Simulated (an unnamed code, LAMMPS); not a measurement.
# Glassy 71SiO2-29K2O (mol %) (144 atoms): cheaper and dearer calculations compared, part 2 of 3

One fixed geometry of glassy 71SiO2-29K2O (mol %) (144 atoms) is solved on a ladder of settings. A setting counts as converged where the r.m.s. difference of forces stays under 1 % of the r.m.s. force.

unnamed code; Kohn-Sham DFT, PBE, PAW (set soft_2), plane waves.

The cell: 34 Si, 28 K and 82 O. The quench rate of 10 K/ps far exceeds what a furnace or splat quench reaches. The network of bonds at the start is that of the classical potential that made the cell. Only the Γ point is sampled in the main run, in a cell whose shortest periodic width is 13 Å.

So far. Step 4 (Dispersion D4): Forces differ from the reference by 15 meV/Å r.m.s., 1.0 % of their size; the pressure by -1.4 GPa.

### Step 5. Spin polarised

Spin is switched on, but no starting moments are typed.

This step: Kohn-Sham DFT, PBE, PAW (set soft_2), plane waves (unnamed code).

Input file input.yaml:

```yaml
crystal:
  lattice:
    - [13.14196, 0.0, 0.0]
    - [0.0, 13.14196, 0.0]
    - [0.0, 0.0, 13.14196]
  atoms:
    [... the 144 atom lines of step 3 ...]
kpoints:
  mp_grid: { grid: [1, 1, 1] }
hamiltonian:
  xc: pbe
scf:
  occupations: { method: fermi_dirac, width: 0.025 }
  lower_state_search: "off"
output:
  forces: true
  stress: true
  populations: intrinsic
  dos:
    method: { smearing: { sigma: 0.1 } }
    de: 0.1
    projected: { site_lists: { K: [K], O: [O], Si: [Si] } }
  eigenvalues: true
magnetization:
  spin_polarized: true
```

The run is started by

```sh
dft run input.yaml --threads 8 --pin off --max-ram 15872MiB --backend cpu --events-out ev --progress --plain --runs-dir out
```

Numbers of over 12 decimals in the logs are rounded to 6 here.

The log of the run:

```text
[...]
Crystal: 144 atoms, lattice volume = 2269.763 Å³
Basis set: ecut = 420 eV, 44299 PW (Γ), exchange–correlation on 180×180×180 points (8 copies of the dense FFT grid, shifted against one another)
Bands: 584, of which v1, the nominal top of the filled ones, is band 440 counted from 1 (439 counted from 0)
Symmetry: 1 space group operations
[...]
k-points: 1
[...]
SCF iter   1: F=—  HF=-111407.133157 eV  |F-HF|=—  |Δ(HF+E_count)|=         —  Δρ=3.91e-2 (↑3.91e-2 ↓3.91e-2)  dr2=1.83e2  dr2_m=0.00e0  M=0.000 μB ∫|m|=0.000 μB  β_m=0.30  ethr=3.10e-3  ⟨swp⟩=6.0  Hψ=2552  notcnv=0  defer=130
[...]
spin=Collinear: Resta preconditioning applied to the charge; magnetization (m = ρ↑ − ρ↓) channel mixes plain (no charge-response kernel on spin).
SCF iter   2: F=—  HF=-111368.130155 eV  |F-HF|=—  |Δ(HF+E_count)|=    3.90e1  Δρ=2.25e-2 (↑2.25e-2 ↓2.25e-2)  dr2=7.16e1  dr2_m=0.00e0  M=0.000 μB ∫|m|=0.000 μB  β_m=0.49  ethr=3.10e-3  ⟨swp⟩=2.0  Hψ=1071  notcnv=0  defer=137
SCF iter   3: F=—  HF=-111345.918073 eV  |F-HF|=—  |Δ(HF+E_count)|=    2.22e1  Δρ=7.74e-3 (↑7.74e-3 ↓7.74e-3)  dr2=9.51e0  dr2_m=0.00e0  M=0.000 μB ∫|m|=0.000 μB  β_m=0.60  ethr=3.10e-3  ⟨swp⟩=3.0  Hψ=1570  notcnv=0  defer=140
[...]
SCF iter  15: F=—  HF=-111343.843352 eV  |F-HF|=—  |Δ(HF+E_count)|=   2.26e-7  Δρ=1.42e-6 (↑1.42e-6 ↓1.42e-6)  dr2=1.76e-7  dr2_m=0.00e0  M=0.000 μB ∫|m|=0.000 μB  β_m=0.70  ethr=1.01e-10  ⟨swp⟩=2.0  Hψ=824  notcnv=0  defer=140
SCF iter  16: F=-111343.843352 eV  HF=-111343.843352 eV  |F-HF|=6.69e-10  |Δ(HF+E_count)|=   9.92e-9  Δρ=4.85e-7 (↑4.85e-7 ↓4.85e-7)  dr2=1.82e-8  dr2_m=0.00e0  M=0.000 μB ∫|m|=0.000 μB  ethr=1.14e-11  ⟨swp⟩=17.0  Hψ=3455  notcnv=0
SCF 1 converged in 16 iterations: F = -111343.843352 eV  dr2 = 1.82e-8
[...]
SCF converged after 16 iterations
Magnetization: 0.0000 μB (440.0000 up, 440.0000 down)
Absolute magnetization: 0.0000 μB (∫|ρ↑−ρ↓|)
[...]
Per-site moments (μB) at R_I (Å): [(0.0, 0.645953), (0.0, 0.649832), (0.0, 0.645327), (0.0, 0.621002), (0.0, 0.646086), (0.0, 0.630244), (0.0, 0.630148), (0.0, 0.646944), [...]
Free energy (F): -111343.843352 eV
[...]
Internal energy: -111343.843352 eV  (E = F + TS)
E sigma→0 (E₀):  -111343.843352 eV
Fermi energy:    5.707277 eV
[...]
Σ components = -111343.843352   (vs F -111343.843352, Δ=0.00e0)
--- Forces (eV/Å), atoms counted from 1 ---
  atom   1  Si     2.32502966     1.08353825    -1.09594476
  atom   2  Si    -1.39676840     0.00593895    -0.75106531
  atom   3  Si     1.23378470     1.75137912    -2.72042951
  atom   4  Si    -0.58057504     2.12912222    -1.45838152
[...]
atom 144  O     -1.07215925     0.95723529     0.88049317
  max |Σ_I F_I| component: 5.25e-5 eV/Å
--- Stress (GPa, compression-positive) ---
        6.389360      -0.257001      -0.387219
       -0.257000       5.251310       0.180149
       -0.387219       0.180149       6.904102
  P = ⅓ Tr σ = 6.1816 GPa (61.816 kbar)
--- Band table (eV) ---
[...]
--- intrinsic populations: 144 sites ---
  site symbol       q [e]    m [muB]
     0     Si      2.3313     0.0000
     1     Si      2.4382     0.0000
     2     Si      2.2541     0.0000
[...]
143      O      6.9137     0.0000
  spilling = 0.000000 (of n_electrons = 880.000000)
```

It took 17 s on 8 threads of AMD EPYC 9R45, shared host; peak memory 5.6 GiB.

The program notes that spin was on with no starting moments.

Keys that differ from the reference: magnetization.spin_polarized = true and scf.lower_state_search = "off".

Forces differ from the reference by 0.012 meV/Å r.m.s., 8.0e-4 % of their size. It took 17 s and 16 cycles; the reference's time can't be set against it, since the two runs asked for unlike analyses. The run ended on the unpolarised solution; from a start without moments that doesn't show that none is preferred.

Read from the output:

```
free energy                                      : -111343.8434 eV
free energy per atom                             : -773.2211 eV/atom
SCF cycles                                       : 16
pressure                                         : 6.182 GPa
r.m.s. force component                           : 1.462 eV/Å
longest force                                    : 6.059 eV/Å
Fermi energy                                     : 5.707 eV
gap (highest filled to lowest empty level) : 2.08 eV
```

Length of the force by element and coordination:

```tsv
element	coordination	atoms	mean length of the force (eV/Å)	spread	least	most
K	all	28	0.754	0.375	0.340	1.88
K	3	1	1.81	0	1.81	1.81
K	4	3	0.585	0.15	0.410	0.776
K	5	8	0.820	0.416	0.397	1.88
K	6	7	0.581	0.235	0.340	1.08
K	7	5	0.733	0.189	0.476	1.05
K	8	2	1.14	0.0341	1.11	1.18
K	9	2	0.487	0.0955	0.392	0.583
O	all	82	2.33	1.24	0.274	6.06
O	2	14	2.29	1.18	0.682	4.35
O	3	25	2.04	1.18	0.274	4.63
O	4	22	1.83	0.832	0.649	3.98
O	5	16	3.36	1.25	1.79	6.06
O	6	4	2.78	1.16	1.91	4.75
O	7	1	2.97	0	2.97	2.97
Si	all	34	2.93	1.09	0.917	4.89
```

Intrinsic-atomic-orbital charges by element and coordination:

```tsv
element	coordination	atoms	mean charge (e)	spread	least	most
K	all	28	0.863	0.0112	0.846	0.884
K	3	1	0.884	0	0.884	0.884
K	4	3	0.868	0.0069	0.861	0.877
K	5	8	0.855	0.009	0.846	0.872
K	6	7	0.863	0.0115	0.848	0.876
K	7	5	0.868	0.0082	0.861	0.883
K	8	2	0.854	0.0047	0.849	0.858
K	9	2	0.869	0.0022	0.866	0.871
O	all	82	-0.991	0.107	-1.20	-0.871
O	2	14	-0.904	0.0137	-0.923	-0.871
O	3	25	-0.935	0.0569	-1.12	-0.883
O	4	22	-0.979	0.0929	-1.16	-0.902
O	5	16	-1.11	0.066	-1.18	-0.949
O	6	4	-1.17	0.03	-1.20	-1.13
O	7	1	-1.19	0	-1.19	-1.19
Si	all	34	1.68	0.0614	1.50	1.76
```

States in the cell by windows of 1 eV, zero at the Fermi level; the larger projections on atomic orbitals stand beside the total:

```tsv
from (eV)	to (eV)	total up	total down	O p	Si p	K s
-10	-9	12.2	12.2	17.7	3.5	0.0
-9	-8	17.0	17.0	26.0	6.3	0.0
-8	-7	10.5	10.5	16.4	3.6	0.0
-7	-6	22.6	22.6	38.0	3.7	0.2
-6	-5	39.2	39.2	67.9	4.8	0.5
-5	-4	44.3	44.3	80.2	3.4	0.8
-4	-3	38.5	38.5	71.6	2.0	0.7
-3	-2	37.4	37.4	70.3	1.7	0.5
-2	-1	7.6	7.6	14.5	0.3	0.1
-1	0	0.2	0.2	0.3	0.0	0.0
0	1	0.5	0.5	0.0	0.0	0.7
1	2	1.6	1.6	0.2	0.0	2.2
2	3	4.1	4.1	0.4	0.3	4.5
3	4	12.4	12.4	1.5	2.6	8.7
4	5	27.0	27.0	2.7	8.2	9.0
```

Between -26 and -10 eV lie 365 more states.

The stored curve holds about 824 of the 880 electrons; the rest, give or take the few that broadening carries across the Fermi level, lie in deeper levels below its range.

The levels nearest the highest filled one (over half full), pooled over k-points and spins:

```tsv
level less the highest filled one (eV)	occupation
-0.265	1
-0.265	1
-0.0686	1
-0.0686	1
0	1
0	1
2.08	0
2.08	0
2.69	0
2.69	0
3.18	0
3.18	0
```

### Step 6. K-mesh 2×2×2

Large cells are often run on few k-points; this run checks whether the reference had enough.

input.yaml, the sections that differ from step 5:

```yaml
kpoints:
  mp_grid: { grid: [2, 2, 2] }
scf:
  occupations: { method: fermi_dirac, width: 0.025 }
output:
  forces: true
  stress: true
  populations: intrinsic
  dos:
    method: { smearing: { sigma: 0.08 } }
    de: 0.1
    projected: { site_lists: { K: [K], O: [O], Si: [Si] } }
  eigenvalues: true
# crystal, hamiltonian: as in step 5
# magnetization: removed
```

The log of the run:

```text
[...]
Crystal: 144 atoms, lattice volume = 2269.763 Å³
Basis set: ecut = 420 eV, 44299 PW (Γ), exchange–correlation on 180×180×180 points (8 copies of the dense FFT grid, shifted against one another)
Bands: 584, of which v1, the nominal top of the filled ones, is band 440 counted from 1 (439 counted from 0)
Symmetry: 1 space group operations
[...]
k-points: 8
[...]
SCF iter   1: F=—  HF=-111343.885285 eV  |F-HF|=—  |Δ(HF+E_count)|=         —  Δρ=1.94e-3  dr2=1.70e-1  ethr=1.77e-3  ⟨swp⟩=6.0  Hψ=21592  notcnv=0  defer=992
[...]
SCF iter   9: F=—  HF=-111343.873592 eV  |F-HF|=—  |Δ(HF+E_count)|=   1.50e-8  Δρ=2.28e-6  dr2=1.44e-7  ethr=2.61e-10  ⟨swp⟩=2.0  Hψ=6548  notcnv=0  defer=1119
SCF iter  10: F=-111343.873592 eV  HF=-111343.873592 eV  |F-HF|=1.68e-8  |Δ(HF+E_count)|=   8.79e-8  Δρ=1.47e-6  dr2=4.43e-8  ethr=1.14e-11  ⟨swp⟩=18.1  Hψ=29555  notcnv=0
SCF 1 converged in 10 iterations: F = -111343.873592 eV  dr2 = 4.43e-8
[...]
SCF converged after 10 iterations
Free energy (F): -111343.873592 eV
[...]
Internal energy: -111343.873592 eV  (E = F + TS)
E sigma→0 (E₀):  -111343.873592 eV
Fermi energy:    5.729909 eV
[...]
Σ components = -111343.873592   (vs F -111343.873592, Δ=0.00e0)
--- Forces (eV/Å), atoms counted from 1 ---
  atom   1  Si     2.32260171     1.08306967    -1.09576362
  atom   2  Si    -1.39574678     0.00774530    -0.75066796
  atom   3  Si     1.23404682     1.75129581    -2.72044902
  atom   4  Si    -0.58171309     2.13013811    -1.45945777
[...]
atom 144  O     -1.07333439     0.95791061     0.88033171
  max |Σ_I F_I| component: 4.69e-5 eV/Å
--- Stress (GPa, compression-positive) ---
        6.392227      -0.257118      -0.386705
       -0.257117       5.253272       0.180398
       -0.386705       0.180399       6.906509
  P = ⅓ Tr σ = 6.1840 GPa (61.840 kbar)
--- Band table (eV; the first three rows and the last of 8) ---
[...]
--- intrinsic populations: 144 sites ---
  site symbol       q [e]
     0     Si      2.3311
     1     Si      2.4383
     2     Si      2.2540
[...]
143      O      6.9137
  spilling = 0.000000 (of n_electrons = 880.000000)
```

Elapsed: 1.7 min, on 8 threads; peak memory 11 GiB; 13 min of CPU time.

The program notes that it cut back its work space to fit the memory limit.

Forces differ from the reference by 0.78 meV/Å r.m.s., 0.053 % of their size, well within a tolerance of 1 %; the energy by -0.21 meV/atom. It took 1.7 min and 10 cycles; the reference's time can't be set against it, since the two runs asked for unlike analyses.

### Step 7. Functional revPBE

This functional strengthens the gradient correction of exchange, which tends to weaken binding against PBE.

This step: Kohn-Sham DFT, revPBE, PAW (set soft_2), plane waves (unnamed code).

input.yaml, as its differences from that of step 6:

```diff
@@ -8,5 +8,5 @@
 kpoints:
-  mp_grid: { grid: [2, 2, 2] }
+  mp_grid: { grid: [1, 1, 1] }
 hamiltonian:
-  xc: pbe
+  xc: revpbe
 scf:
```

The log of the run:

```text
[...]
Crystal: 144 atoms, lattice volume = 2269.763 Å³
Basis set: ecut = 420 eV, 44299 PW (Γ), exchange–correlation on 180×180×180 points (8 copies of the dense FFT grid, shifted against one another)
Bands: 584, of which v1, the nominal top of the filled ones, is band 440 counted from 1 (439 counted from 0)
Symmetry: 1 space group operations
[...]
k-points: 1
[...]
SCF iter   1: F=—  HF=-111607.367880 eV  |F-HF|=—  |Δ(HF+E_count)|=         —  Δρ=3.49e-3  dr2=3.94e-1  ethr=1.77e-3  ⟨swp⟩=6.0  Hψ=2733  notcnv=0  defer=126
[...]
SCF iter   9: F=—  HF=-111607.324177 eV  |F-HF|=—  |Δ(HF+E_count)|=   9.16e-7  Δρ=3.17e-6  dr2=2.15e-7  ethr=1.64e-10  ⟨swp⟩=2.0  Hψ=798  notcnv=0  defer=140
SCF iter  10: F=-111607.324177 eV  HF=-111607.324177 eV  |F-HF|=1.08e-9  |Δ(HF+E_count)|=   3.70e-8  Δρ=1.50e-6  dr2=4.35e-8  ethr=1.14e-11  ⟨swp⟩=17.0  Hψ=3752  notcnv=0
SCF 1 converged in 10 iterations: F = -111607.324177 eV  dr2 = 4.35e-8
[...]
SCF converged after 10 iterations
Free energy (F): -111607.324177 eV
[...]
Internal energy: -111607.324177 eV  (E = F + TS)
E sigma→0 (E₀):  -111607.324177 eV
Fermi energy:    5.955987 eV
[...]
Σ components = -111607.324177   (vs F -111607.324177, Δ=0.00e0)
--- Forces (eV/Å), atoms counted from 1 ---
  atom   1  Si     2.36145399     1.09237895    -1.09941089
  atom   2  Si    -1.42262992    -0.00556122    -0.76445816
  atom   3  Si     1.22931662     1.78158487    -2.74903435
  atom   4  Si    -0.58334035     2.12585259    -1.48509326
[...]
atom 144  O     -1.09417920     0.98632005     0.85152525
  max |Σ_I F_I| component: 5.18e-5 eV/Å
--- Stress (GPa, compression-positive) ---
        8.649131      -0.265927      -0.394330
       -0.265926       7.420286       0.213068
       -0.394330       0.213068       9.106585
  P = ⅓ Tr σ = 8.3920 GPa (83.920 kbar)
--- Band table (eV) ---
[...]
--- intrinsic populations: 144 sites ---
  site symbol       q [e]
     0     Si      2.3175
     1     Si      2.4269
     2     Si      2.2397
[...]
143      O      6.9209
  spilling = -0.000000 (of n_electrons = 880.000000)
```

Elapsed: 10 s, on 8 threads; peak memory 3.5 GiB; 76 s of CPU time.

Forces differ from the reference by 50 meV/Å r.m.s., 3.4 % of their size; the pressure by +2.2 GPa and the gap by +0.16 eV.

### Step 8. Support functions low

With localised support functions most steps grow linearly with size, though the diagonalisation grows faster unless the density matrix is cut; this run measures error and cost at this size.

This step: Kohn-Sham DFT, PBE, PAW (set soft_2), localised support functions (low) (unnamed code).

input.yaml, the sections that differ from step 7:

```yaml
hamiltonian:
  xc: pbe
scf:
  occupations: { method: fermi_dirac, width: 0.025 }
  eigensolver: { kind: { support_functions: { accuracy: low } } }
  max_iter: 150
output:
  forces: true
  stress: true
  populations: true
  dos:
    method: { smearing: { sigma: 0.1 } }
    de: 0.1
    projected: { site_lists: { K: [K], O: [O], Si: [Si] } }
  eigenvalues: true
# crystal, kpoints: as in step 7
```

The log of the run:

```text
Warning: scf.eigensolver.kind.support_functions: disabling space-group detection — the functions' gradient is summed over unrotated k-points, so no spatial operation reduces the k-mesh or symmetrises the density; time reversal is kept, so that k and −k are solved as one point where they differ and the mesh holds both, and exact exchange and, on two spinor components, a DFT+U term hold to it where the run has them: [...]
settings of this run that can trade accuracy for cost: scf.eigensolver.kind.support_functions; scf.eigensolver.kind.support_functions.accuracy: low [...]
[...]
Crystal: 144 atoms, lattice volume = 2269.763 Å³
Basis set: ecut = 420 eV, 44299 PW (Γ), exchange–correlation on 192×192×192 points (8 copies of the dense FFT grid, shifted against one another)
Bands: 528, of which v1, the nominal top of the filled ones, is band 440 counted from 1 (439 counted from 0)
Symmetry: 1 space group operations
k-points: 1
[...]
SCF iter   1: F=—  HF=-111323.759103 eV  |F-HF|=—  |Δ(HF+E_count)|=         —  Δρ=8.51e-2  dr2=2.04e2  ethr=1.00e-1
[...]
SCF iter  12: F=—  HF=-111344.396303 eV  |F-HF|=—  |Δ(HF+E_count)|=   5.98e-3  Δρ=5.63e-5  dr2=1.09e-4  ethr=3.21e-8  κ⁻¹=7.2e-5(r=7)
SCF iter  13: F=-111344.401066 eV  HF=-111344.401071 eV  |F-HF|=5.12e-6  |Δ(HF+E_count)|=   4.77e-3  Δρ=2.28e-5  dr2=1.96e-5  ethr=1.24e-8
SCF 1 converged in 13 iterations: F = -111344.463919 eV  dr2 = 1.96e-5
[...]
output.dos: on the support functions the solved levels are converged up to 5.195 eV from the Fermi level, so that the curves end at 4.584 eV, below the run's highest bands: a larger scf.n_extra_bands or scf.max_iter (beside forces or a stress its default or more) can extend them
SCF converged after 13 iterations
Stability not checked: this state was not tested for a lower state beside it, because the mixer in use, unlike msr1, does not test its closes by its own steps (another_mixer; see scf.mixing.algorithm and scf.lower_state_search)
Free energy (F): -111344.463919 eV
[...]
Internal energy: -111344.463919 eV  (E = F + TS)
E sigma→0 (E₀):  -111344.463919 eV
Fermi energy:    5.707450 eV
[...]
Σ components = -111344.463919   (vs F -111344.463919, Δ=0.00e0)
--- Forces (eV/Å), atoms counted from 1 ---
  atom   1  Si     2.32483942     1.08405791    -1.09748608
  atom   2  Si    -1.39649901     0.00536636    -0.75117369
  atom   3  Si     1.23332003     1.75157989    -2.72146946
  atom   4  Si    -0.58142726     2.13016364    -1.45754633
[...]
atom 144  O     -1.07199478     0.95703720     0.88058115
  max |Σ_I F_I| component: 5.67e-3 eV/Å
--- Stress (GPa, compression-positive) ---
        6.396120      -0.256834      -0.388063
       -0.256833       5.260497       0.179676
       -0.388064       0.179674       6.913954
  P = ⅓ Tr σ = 6.1902 GPa (61.902 kbar)
--- Band table (eV) ---
[...]
--- Löwdin populations: 144 sites ---
  site symbol       q [e]
     0     Si      2.3145
     1     Si      2.4213
     2     Si      2.2372
[...]
143      O      6.8146
  spilling = 0.011066 (of n_electrons = 880.000000)
[...]
```

Elapsed: 44 s, on 8 threads; peak memory 4.6 GiB.

The program notes that the band table was not solved further than the SCF left it and it switched symmetry off.

Keys that differ from the reference: support_functions.accuracy = "low" and scf.max_iter = 150.

Forces differ from the reference by 0.71 meV/Å r.m.s., 0.049 % of their size, well within a tolerance of 1 %; the energy by -4.3 meV/atom. It took 44 s and 13 cycles; the reference's time can't be set against it, since the two runs asked for unlike analyses.

### Step 9. Cutoff 600 eV

The basis is enlarged, to see how much basis error the reference still holds. It goes from 420 to 600 eV.

This step: Kohn-Sham DFT, PBE, PAW (set soft_2), plane waves (unnamed code).

input.yaml, the sections that differ from step 8:

```yaml
scf:
  occupations: { method: fermi_dirac, width: 0.025 }
output:
  forces: true
  stress: true
  populations: intrinsic
  dos:
    method: { smearing: { sigma: 0.1 } }
    de: 0.1
    projected: { site_lists: { K: [K], O: [O], Si: [Si] } }
  eigenvalues: true
basis:
  ecutwfc: "600 eV"
# crystal, kpoints, hamiltonian: as in step 8
```

The log of the run:

```text
[...]
Crystal: 144 atoms, lattice volume = 2269.763 Å³
Basis set: ecut = 600 eV, 75445 PW (Γ), exchange–correlation on 216×216×216 points (8 copies of the dense FFT grid, shifted against one another)
Bands: 584, of which v1, the nominal top of the filled ones, is band 440 counted from 1 (439 counted from 0)
Symmetry: 1 space group operations
[...]
k-points: 1
[...]
SCF iter   1: F=—  HF=-111344.344737 eV  |F-HF|=—  |Δ(HF+E_count)|=         —  Δρ=2.01e-3  dr2=1.71e-1  ethr=1.77e-3  ⟨swp⟩=6.0  Hψ=2733  notcnv=0  defer=125
[...]
SCF iter   9: F=—  HF=-111344.323514 eV  |F-HF|=—  |Δ(HF+E_count)|=   5.72e-8  Δρ=2.18e-6  dr2=1.33e-7  ethr=2.24e-10  ⟨swp⟩=2.0  Hψ=807  notcnv=0  defer=140
SCF iter  10: F=-111344.323514 eV  HF=-111344.323514 eV  |F-HF|=3.14e-8  |Δ(HF+E_count)|=   9.55e-8  Δρ=1.72e-6  dr2=5.51e-8  ethr=1.14e-11  ⟨swp⟩=19.0  Hψ=3964  notcnv=0
SCF 1 converged in 10 iterations: F = -111344.323514 eV  dr2 = 5.51e-8
[...]
SCF converged after 10 iterations
Free energy (F): -111344.323514 eV
[...]
Internal energy: -111344.323514 eV  (E = F + TS)
E sigma→0 (E₀):  -111344.323514 eV
Fermi energy:    5.707490 eV
[...]
Σ components = -111344.323514   (vs F -111344.323514, Δ=0.00e0)
--- Forces (eV/Å), atoms counted from 1 ---
  atom   1  Si     2.32443461     1.08358779    -1.09608099
  atom   2  Si    -1.39671538     0.00572618    -0.75111554
  atom   3  Si     1.23334645     1.75158269    -2.72049650
  atom   4  Si    -0.58045338     2.12874447    -1.45859211
[...]
atom 144  O     -1.07250206     0.95746155     0.88050135
  max |Σ_I F_I| component: 5.39e-5 eV/Å
--- Stress (GPa, compression-positive) ---
        6.395436      -0.257149      -0.387641
       -0.257149       5.257680       0.180258
       -0.387641       0.180258       6.910703
  P = ⅓ Tr σ = 6.1879 GPa (61.879 kbar)
--- Band table (eV) ---
[...]
--- intrinsic populations: 144 sites ---
  site symbol       q [e]
     0     Si      2.3321
     1     Si      2.4390
     2     Si      2.2548
[...]
143      O      6.9133
  spilling = 0.000000 (of n_electrons = 880.000000)
```

The job ended after 16 s (8 threads; peak memory 5.6 GiB; 1.9 min of CPU time).

Forces differ from the reference by 0.43 meV/Å r.m.s., 0.029 % of their size, well within a tolerance of 1 %; the energy by -3.3 meV/atom.

[end of part 2 of 3]

[Logs are printed without paths, hosts, clocks, repeated set-up lines and the standing remarks that a program may print on its own settings, such as how far it seeks lower states.]

[Hosts, paths, dates, database ids (printed as entryN), source tags and the programs' standing remarks are cut or masked in the printed files.]
